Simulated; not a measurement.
# Ionisation potential and electron affinity of AlGaN2 (heterobilayer)

Wanted: ionisation potential and electron affinity of AlGaN2 (heterobilayer) from density functionals and G0W0.

Main program and level: unnamed code; density functionals and G0W0, plane waves, PAW, Coulomb interaction cut off across the vacuum.

### Step 1. Set-up

The cell holds 4 atoms: 1 Ga, 2 N and 1 Al. Cell: a = 3.143 Å, b = 3.143 Å, c = 30.900 Å, α = 90.0°, β = 90.0°, γ = 120.0°. Regions: layer 1 (GaN-hc), 2 atoms (1 Ga and 1 N); layer 2 (AlN-hc), 2 atoms (1 Al and 1 N). Vacuum lies along c.

The structure was relaxed with PBEsol-D3(BJ). The runs that relaxed it are not among those shown. The Coulomb interaction is cut off across the vacuum.

### Step 2. PBEsol, 9×9×1 mesh

Levels along a band path, at the cheap level, show where the edges lie and whether the meshes to come will hold them.

This step: DFT, PBEsol, plane waves, PAW; PAW set soft_1.

The input, input.yaml:

```yaml
crystal:
  lattice:
    - [3.1433178892, 0.0, 0.0]
    - [-1.5716589446, 2.7221931442, 0.0]
    - [0.0, 0.0, 30.9]
  atoms:
    - { symbol: Ga, position: [0.3333333333, 0.6666666667, 0.4384455053] }
    - { symbol: "N", position: [0.6666666667, 0.3333333333, 0.4377998544] }
    - { symbol: Al, position: [0.3333333333, 0.6666666667, 0.5618777573] }
    - { symbol: "N", position: [0.6666666667, 0.3333333333, 0.5622001456] }
  periodic: [true, true, false]
kpoints:
  mp_grid: { grid: [9, 9, 1] }
  band_path:
    path:
      - [0, 0, 0]
      - [0.5, 0, 0]
      - [0.3333333333333, 0.3333333333333, 0]
      - [0, 0, 0]
    npoints: 10
hamiltonian:
  xc: pbesol
  pseudopotentials: { kind: paw, paw: { folder: soft_1 }, xc_functional: pbe }
scf:
  occupations: { method: fermi_dirac, width: 0.02 }
  n_extra_bands: 5
output:
  eigenvalues: true
  write_density: true
  write_potential: true
  elf: true
  volumetric_format: npy
```

The run is started by

```bash
$ dft run input.yaml --threads 8 --pin off --max-ram 17510MiB --backend cpu --events-out ev --progress --plain --runs-dir out
```

Numbers of over 12 decimals in the logs are rounded to 6 here.

The log of the run:

```text
scf.n_extra_bands = 5 over 13 filled bands (N_el = 26.0): the run solves 18 bands
Engine: dft, aarch64-unknown-linux-gnu
Pseudopotentials: kind: paw
Pseudopotential: Ga, paw, valence charge 13, recommended cutoff 420 eV (normal), soft_1/Ga.paw
Pseudopotential: N, paw, valence charge 5, recommended cutoff 420 eV (normal), soft_1/N.paw
Pseudopotential: Al, paw, valence charge 3, recommended cutoff 420 eV (normal), soft_1/Al.paw
Functional definition: PBEsol
  exchange = pbesol_x
  correlation = pbesol_c
Crystal: 4 atoms, lattice volume = 264.403 Å³
Basis set: ecut = 420 eV, 5119 PW (Γ)
Bands: 18, of which v1, the nominal top of the filled ones, is band 13 counted from 1 (12 counted from 0)
Symmetry: 6 space group operations
Space group: P3m1 (ITA 156), of the structure as read, at distance tolerance 6.4e-5 Å
k-points: 12 of 81 (time reversal used)
Non-local potential: Ga, projectors of the file, l = 0: 2, l = 1: 2, l = 2: 3, l = 3: 1
Non-local potential: N, projectors of the file, l = 0: 2, l = 1: 2, l = 2: 1
Non-local potential: Al, projectors of the file, l = 0: 2, l = 1: 2, l = 2: 1
PAW form: soft (Blöchl's): semilocal exchange-correlation on the pseudo side does not see the compensation charge
PAW frozen core: Ga, regenerated for the run's functional, and the local potential with it (the file was generated under x = pbe(κ = 0.804, μ = 0.219515), c = pbe(β = 0.066725))
PAW frozen core: N, regenerated for the run's functional, and the local potential with it (the file was generated under x = pbe(κ = 0.804, μ = 0.219515), c = pbe(β = 0.066725))
PAW frozen core: Al, regenerated for the run's functional, and the local potential with it (the file was generated under x = pbe(κ = 0.804, μ = 0.219515), c = pbe(β = 0.066725))
PAW one-centre angular grid: Ga, 590 points (default); XC on 64 Gauss nodes
PAW one-centre angular grid: N, 110 points (default); XC on 64 Gauss nodes
PAW one-centre angular grid: Al, 110 points (default); XC on 64 Gauss nodes
Initial wavefunctions: pseudopotential atomic-orbital guess
Functional: x = pbesol(κ = 0.804, μ = 0.123457), c = pbesol(β = 0.046)
SCF iter   1: F=—  HF=-5032.787490 eV  |F-HF|=—  |Δ(HF+E_count)|=         —  Δρ=7.64e-2  dr2=2.08e1  ethr=3.10e-3  ⟨swp⟩=11.2  Hψ=1749  notcnv=0
preconditioner: auto → Resta (q_TF=auto, 1.854 Å⁻¹)  ε∞=1.6  [insulator: Δε(μ)=4.084 eV  Ē_g=15.213 eV  σ=0.020 eV  W_gap=1.00  n_scr=18 (ndim 8)  ℏωp=11.6 eV  f_vac=0.715  D(μ)=0.00/eV (n_scr^D=0)  ε∞_Penn≈1.6  vacuum switching on, ρ_ref=1.7e-2 e/Å³]
SCF iter   2: F=—  HF=-5027.517182 eV  |F-HF|=—  |Δ(HF+E_count)|=    5.27e0  Δρ=4.16e-2  dr2=2.92e0  ethr=3.10e-3  ⟨swp⟩=4.9  Hψ=722  notcnv=0  defer=12
SCF iter   3: F=—  HF=-5026.766134 eV  |F-HF|=—  |Δ(HF+E_count)|=   7.51e-1  Δρ=1.20e-2  dr2=2.71e-1  ethr=3.10e-3  ⟨swp⟩=3.0  Hψ=575  notcnv=0  defer=12
SCF iter   4: F=—  HF=-5026.721910 eV  |F-HF|=—  |Δ(HF+E_count)|=   4.42e-2  Δρ=4.30e-3  dr2=4.50e-2  ethr=1.04e-3  ⟨swp⟩=4.3  Hψ=517  notcnv=0  defer=12
SCF iter   5: F=—  HF=-5026.699796 eV  |F-HF|=—  |Δ(HF+E_count)|=   2.21e-2  Δρ=1.06e-3  dr2=3.03e-3  ethr=1.73e-4  ⟨swp⟩=4.2  Hψ=629  notcnv=0  defer=12
SCF iter   6: F=—  HF=-5026.698992 eV  |F-HF|=—  |Δ(HF+E_count)|=   8.03e-4  Δρ=3.00e-4  dr2=1.40e-4  ethr=1.17e-5  ⟨swp⟩=3.2  Hψ=497  notcnv=0  defer=12
SCF iter   7: F=—  HF=-5026.699044 eV  |F-HF|=—  |Δ(HF+E_count)|=   5.13e-5  Δρ=1.29e-4  dr2=6.04e-5  ethr=5.37e-7  ⟨swp⟩=3.1  Hψ=455  notcnv=0  defer=12
SCF iter   8: F=—  HF=-5026.699051 eV  |F-HF|=—  |Δ(HF+E_count)|=   7.69e-6  Δρ=2.30e-5  dr2=2.15e-6  ethr=2.32e-7  ⟨swp⟩=2.8  Hψ=392  notcnv=0  defer=12
SCF iter   9: F=—  HF=-5026.699052 eV  |F-HF|=—  |Δ(HF+E_count)|=   9.72e-7  Δρ=8.35e-6  dr2=4.91e-7  ethr=8.27e-9  ⟨swp⟩=3.0  Hψ=374  notcnv=0  defer=12
SCF iter  10: F=-5026.699052 eV  HF=-5026.699052 eV  |F-HF|=1.57e-8  |Δ(HF+E_count)|=   5.31e-8  Δρ=2.74e-6  dr2=2.13e-8  ethr=3.85e-10  ⟨swp⟩=13.1  Hψ=1393  notcnv=0
SCF 1 converged in 10 iterations: F = -5026.699052 eV  dr2 = 2.13e-8
[...]
NSCF: frozen V_eff on 31 k-points
WARN: The output density's exchange-correlation potential varies sharply where the density is thin. Do not read a vacuum level from v_tot or v_xc, or from such a field of the output density. On a cell that repeats whose density bears no net charge and no dipole along the vacuum's axis use v_es (v_loc + v_h of the components); under efield.dipole_correction with no amplitude use v_es + v_field, which holds any externa [...]
SCF converged after 10 iterations
Free energy (F): -5026.699052 eV
Harris-Foulkes:  -5026.699052 eV  (|F-HF|=1.57e-8)
Internal energy: -5026.699052 eV  (E = F + TS)
E sigma→0 (E₀):  -5026.699052 eV
Fermi energy:    -4.234444 eV
--- Per-component energies (eV) ---
  E_band       = -352.987130
  E_kinetic    = 391.948223
  E_local      = -43058.958260  (includes V_loc(G=0)·N_el)
  E_nonlocal   = -9.564526
  E_hartree    = 21506.518676
  E_xc         = -216.747080
  E_vxc        = -233.527300  (∫ρ·V_xc dr)
  E_paw        = -2658.262321  (= ΣΔE_a)
  E_vpaw       = -455.926042  (= ΣTr[D̂ρ^β])
  E_aug_tail   = 0.001460  (compensation charges beyond the density's cutoff)
  E_ewald      = 19017.426459
  E_core_change = 0.938316  (= ΣΔE_core)
  E_smearing   = -0.000000  (= −TS)
  E_closure    = 0.000000  (closes the sum)
  Σ components = -5026.699052   (vs F -5026.699052, Δ=0.00e0)
--- Band table (eV; the first three rows and the last of 12) ---
  k-point 0: bands = [... 9 lower, -6.1920, -6.1920, -5.5899, -5.5899, -3.2213, -1.8707 (-1.8707°), -0.2968 (-0.3077°), -0.0028, ... 1 higher]
  k-point 1: bands = [... 9 lower, -6.8411, -6.5777, -6.2898, -5.8612, -2.6052, -1.3836 (-1.3836°), -0.1135 (-0.1204°), 0.3093, ... 1 higher]
  k-point 2: bands = [... 9 lower, -7.6998, -6.8010, -6.5276, -6.4829, -1.6515, -0.5578 (-0.5578°), 0.1261 (0.1257°), 1.1049, ... 1 higher]
  k-point 11: bands = [... 9 lower, -9.3219, -9.0795, -5.6431, -5.2615, -0.9499, 0.9587, 2.0696, 2.1437, ... 1 higher]
  ° read free of the cell's end (the report's vacuum.weakly_bound_levels)
```

Elapsed: 2.6 s, on 8 threads of Arm Neoverse V1, shared host; peak memory 0.63 GiB.

This step gave:

```yaml
filled_bands: 13
gap: 2.040 eV
valence_top_at: K
conduction_bottom_at: Γ
least_direct_gap: 2.369 eV
cell_height: 30.90 Å
thickness_between_outer_atoms: 3.844 Å
ionisation_potential_top_face: 5.257 eV
electron_affinity_top_face: 3.217 eV
```

The gap is indirect, with the least direct gap 0.33 eV higher.

The planar mean of the electrostatic potential energy by height above the sheet's middle:

```csv
height above the sheet's middle (Å),planar mean of the electrostatic potential energy (eV)
-8.5,0.00399
-8.0,0.00380
-7.5,0.00390
-7.0,0.00410
-6.5,0.00387
-6.0,0.00329
-5.5,0.00244
-5.0,-0.00162
-4.5,-0.0222
-4.0,-0.108
-3.5,-0.490
-3.0,-2.15
-2.5,-7.52
-2.0,-9.62
-1.5,-8.53
-1.0,-3.98
-0.5,-0.934
0.0,-0.389
0.5,-0.958
1.0,-3.75
1.5,-11.4
2.0,-14.1
2.5,-8.77
3.0,-2.25
3.5,-0.561
4.0,-0.137
4.5,-0.0360
5.0,-0.0112
5.5,-0.00583
6.0,-0.00462
6.5,-0.00407
7.0,-0.00389
7.5,-0.00404
8.0,-0.00413
8.5,-0.00400
```

### Step 3. HSE06, 6×6×1 mesh

HSE06 mixes in a quarter of exact exchange at short range. Exchange couples all pairs of k points, which makes a full band path dear, so levels are read on the mesh and at chosen points.

This step: DFT, HSE06, plane waves, PAW; PAW set soft_1.

The input, input.yaml:

```yaml
crystal:
  lattice:
    - [3.1433178892, 0.0, 0.0]
    - [-1.5716589446, 2.7221931442, 0.0]
    - [0.0, 0.0, 30.9]
  atoms:
    - { symbol: Ga, position: [0.3333333333, 0.6666666667, 0.4384455053] }
    - { symbol: "N", position: [0.6666666667, 0.3333333333, 0.4377998544] }
    - { symbol: Al, position: [0.3333333333, 0.6666666667, 0.5618777573] }
    - { symbol: "N", position: [0.6666666667, 0.3333333333, 0.5622001456] }
  periodic: [true, true, false]
kpoints:
  mp_grid: { grid: [6, 6, 1] }
  band_path:
    path: [[0.0, 0.0, 0.0], [0.5, 0.0, 0.0], [0.3333333333, 0.3333333333, 0.0]]
    npoints: 1
hamiltonian:
  xc: hse06
  pseudopotentials: { kind: paw, paw: { folder: soft_1 } }
scf:
  occupations: { method: fixed }
  n_extra_bands: 5
output:
  eigenvalues: true
```

The log of the run:

```text
[...]
davidson cushion auto → on  (no smearing: the cushion is to keep the highest requested band from converging to the state above it; pin scf.eigensolver.cushion to override)
Crystal: 4 atoms, lattice volume = 264.403 Å³
Basis set: ecut = 420 eV, 5119 PW (Γ)
Bands: 18, of which v1, the nominal top of the filled ones, is band 13 counted from 1 (12 counted from 0)
[... 1 set-up line left out ...]
[...]
k-points: 7 of 36 (time reversal used)
[...]
iter 1 solved again at ethr=8.72e-2 eV; its pass at ethr=1.00e-1 eV (dr2=2.27e1 eV) is discarded
[...]
SCF iter   8: F=-5090.355152 eV  HF=-5090.355169 eV  |F-HF|=1.78e-5  |Δ(HF+E_count)|=   4.20e-4  Δρ=7.62e-5  dr2=2.17e-5  ethr=4.32e-6  ⟨swp⟩=3.4  Hψ=361  notcnv=0
SCF 1 stopped early in 8 iterations: F = -5090.355152 eV  dr2 = 2.17e-5
[...]
NSCF: frozen V_eff on 3 k-points
hybrid SCF converged: 2 outer / 11 inner (+8 warm-up), last move |dexx| = 6.52e-7 eV, tail = 6.15e-8 eV
Stability not checked: this state was not tested for a lower state beside it, because the functional holds exact exchange (a hybrid, or Hartree-Fock), whose exchange loop this test does not read (fock_operator; see scf.lower_state_search)
Free energy (F): -5091.123738 eV
Frozen-core exchange: fock
[...]
Internal energy: -5091.123738 eV  (E = F + TS)
E sigma→0 (E₀):  -5091.123738 eV
Fermi energy:    -5.872465 eV
[...]
--- Band table (eV; the first three rows and the last of 7) ---
  k-point 0: bands = [... 9 lower, -6.9468, -6.9468, -6.1694, -6.1694, -2.6418, -1.3282, -0.1303, 0.1765, ... 1 higher]
  k-point 1: bands = [... 9 lower, -8.1390, -7.7769, -7.1691, -6.7573, -1.5794, -0.5121, 0.3389, 0.8731, ... 1 higher]
  k-point 2: bands = [... 9 lower, -7.7814, -7.5685, -7.5667, -6.8264, -0.2595, 0.4989, 0.6968, 2.2801, ... 1 higher]
  k-point 6: bands = [... 9 lower, -10.2793, -10.0239, -6.2955, -5.8725, -0.2253, 1.7281, 2.7565, 3.0680, ... 1 higher]
  the weakly bound empty levels are not read free of the cell's end (exact_exchange)
```

Wall time 31 s (8 threads); peak memory 3.2 GiB.

Numbers from this step:

```yaml
gap: 3.231 eV
valence_top_at: K
conduction_bottom_at: Γ
least_direct_gap: 3.528 eV
cell_height: 30.90 Å
thickness_between_outer_atoms: 3.844 Å
ionisation_potential_top_face: 5.860 eV
electron_affinity_top_face: 2.629 eV
exact_exchange_fraction: 0.25
```

The gap stands +1.19 eV against PBEsol.

### Step 4. G0W0@PBEsol, 170 bands, 6×6×1 mesh

Now the one-shot GW correction: screening in the RPA, then the self-energy of the levels asked for. This step takes PAW set soft_1 files.

This step: G0W0 on PBEsol, plane waves, PAW; PAW set soft_1.

input.yaml, as its differences from that of step 3:

```diff
@@ -13,12 +13,12 @@
   mp_grid: { grid: [6, 6, 1] }
-  band_path:
-    path: [[0.0, 0.0, 0.0], [0.5, 0.0, 0.0], [0.3333333333, 0.3333333333, 0.0]]
-    npoints: 1
 hamiltonian:
-  xc: hse06
-  pseudopotentials: { kind: paw, paw: { folder: soft_1 } }
+  xc: pbesol
+  pseudopotentials: { kind: paw, paw: { folder: soft_1 }, xc_functional: pbe }
 scf:
   occupations: { method: fixed }
-  n_extra_bands: 5
-output:
-  eigenvalues: true
+gw:
+  n_empty_bands: 157
+  ecut_chi: 41
+  qp_bands: [v2, c2]
+  qp_kpoints: band_edges
+  screening: { model: contour_deformation }
```

The log of the run:

```text
[...]
Crystal: 4 atoms, lattice volume = 264.403 Å³
Basis set: ecut = 420 eV, 5119 PW (Γ)
Bands: 17, of which v1, the nominal top of the filled ones, is band 13 counted from 1 (12 counted from 0)
[... 1 set-up line left out ...]
[...]
k-points: 7 of 36 (time reversal used)
[...]
1    15     -0.9671    -6.2354    -2.6105    -9.8718  0.8129     0.0811     0.0588  root
[...]
6    12     -5.6401   -20.0543     3.2339   -16.0587  0.7470    -6.4171    -6.4017  root
     6    13     -5.2581   -20.6751     3.2117   -16.8120  0.7500    -5.9197    -5.9095  root
     6    14     -0.9482    -5.1329    -3.4549    -9.6228  0.7961     0.1134     0.0866  root
     6    15      0.9600    -4.9373    -3.6484    -9.7466  0.7801     2.1627     2.1209  root
[key lines of the parts left out:]
SCF converged after 10 iterations
Free energy (F): -5026.694710 eV
Fermi energy:    -5.258129 eV
```

Run time: 17 s. Hardware: 8 threads; peak memory 1.8 GiB.

This step gave:

* bands summed: 170
* plane waves in the screening matrix: 171
* G0W0 gap on the mesh: 3.598 eV
* k of the valence top: 0.3333, 0.3333, 0
* k of the conduction bottom: 0, 0, 0
* starting gap on the mesh: 2.039 eV
* least direct G0W0 gap on the computed points: 3.914 eV

The gap on the mesh goes from 2.04 eV to 3.60 eV, a correction of +1.56 eV. Between the two edge states, bare exchange in place of the xc potential would open the gap by 7.62 eV, and correlation takes back 6.06 eV.

### Step 5. G0W0@PBEsol, 402 bands, 6×6×1 mesh

Another rung: the empty bands reach about as high as the screening cutoff, so the two stay in balance.

input.yaml, as its differences from that of step 4:

```diff
@@ -18,5 +18,6 @@
   occupations: { method: fixed }
+  convergence: { dr2_threshold: 1.0e-10 }
 gw:
-  n_empty_bands: 157
-  ecut_chi: 41
+  n_empty_bands: 389
+  ecut_chi: 75.0
   qp_bands: [v2, c2]
```

The log of the run:

```text
[...]
Crystal: 4 atoms, lattice volume = 264.403 Å³
Basis set: ecut = 420 eV, 5119 PW (Γ)
Bands: 17, of which v1, the nominal top of the filled ones, is band 13 counted from 1 (12 counted from 0)
[... 1 set-up line left out ...]
[...]
k-points: 7 of 36 (time reversal used)
[...]
1    15     -0.9670    -6.2352    -2.7062    -9.8715  0.8107    -0.0178    -0.0369  root
[...]
6    12     -5.6400   -20.0545     3.0339   -16.0589  0.7400    -6.6271    -6.6016  root
     6    13     -5.2580   -20.6750     2.9919   -16.8119  0.7423    -6.1482    -6.1293  root
     6    14     -0.9481    -5.1329    -3.6207    -9.6228  0.7954    -0.0613    -0.0790  root
     6    15      0.9601    -4.9373    -3.8137    -9.7467  0.7786     1.9890     1.9558  root
[key lines of the parts left out:]
SCF converged after 13 iterations
Free energy (F): -5026.694710 eV
Fermi energy:    -5.258047 eV
```

Run time: 82 s. Hardware: 8 threads; peak memory 5 GiB.

Numbers from this step:

* bands summed: 402
* plane waves in the screening matrix: 379
* G0W0 gap on the mesh: 3.789 eV
* k of the valence top: 0.3333, 0.3333, 0
* k of the conduction bottom: 0, 0, 0
* starting gap on the mesh: 2.039 eV
* least direct G0W0 gap on the computed points: 4.103 eV

Against the run with 6×6×1 mesh, 157 empty bands, screening to 41 eV, PAW set soft_1 files, the gap moves by +0.19 eV.

### Step 6. Edges on one scale

Energies in eV below the vacuum level of the top face. Times are wall times on 8 threads of Arm Neoverse V1, shared host, good to a factor of about two.

```csv
level,mesh,ionisation potential,electron affinity,difference,time
PBEsol,9×9×1,5.26,3.22,2.04,2.6 s
HSE06,6×6×1,5.86,2.63,3.23,31 s
"G0W0@PBEsol, 170 bands",6×6×1,5.91,2.31,3.60,17 s
"G0W0@PBEsol, 402 bands",6×6×1,6.12,2.34,3.79,82 s
```

### Step 7. Outcome

| Property | Result |
| --- | --- |
| PBEsol | IP 5.26 eV, EA 3.22 eV |
| HSE06 | IP 5.86 eV, EA 2.63 eV |
| G0W0@PBEsol, 402 bands (short of the band limit) | IP 6.12 eV, EA 2.34 eV |
| estimated G0W0 limit | IP 6.29 eV, EA 2.36 eV |
| known limits | not at the basis limit; coarse mesh for a sheet; no spin-orbit coupling |

From 170 to 402 bands the ionisation potential grows by +0.22 eV while the gap changes by +0.19 eV. A line in one over the bands estimates limits of 6.29 eV and 2.36 eV. Against PBEsol, G0W0 at that limit moves the valence edge by −1.03 eV and the conduction edge by +0.86 eV. Absolute G0W0 levels, the valence edge above all, usually converge more slowly with bands than the gap, and all values hold for this one mesh. The mesh in the plane is coarse for a sheet; gap and any exciton binding can still move on denser ones. The many-body steps are scalar-relativistic: spin-orbit coupling is not in them.

[Paths, hosts, dates, memory and timing lines, banners, echoed tables and standing remarks are left out of the program output.]

[Logs are printed without paths, hosts, clocks, repeated set-up lines and the standing remarks that a program may print on its own settings, such as how far it seeks lower states.]

[Runs of the session that timed out or met a known fault of the program may be left out.]

[Cells called generated may have been cut or substituted from an entry of the Crystallography Open Database or the Materials Project.]

[Hosts, paths, dates, database ids (printed as entryN), source tags and the programs' standing remarks are cut or masked in the printed files.]
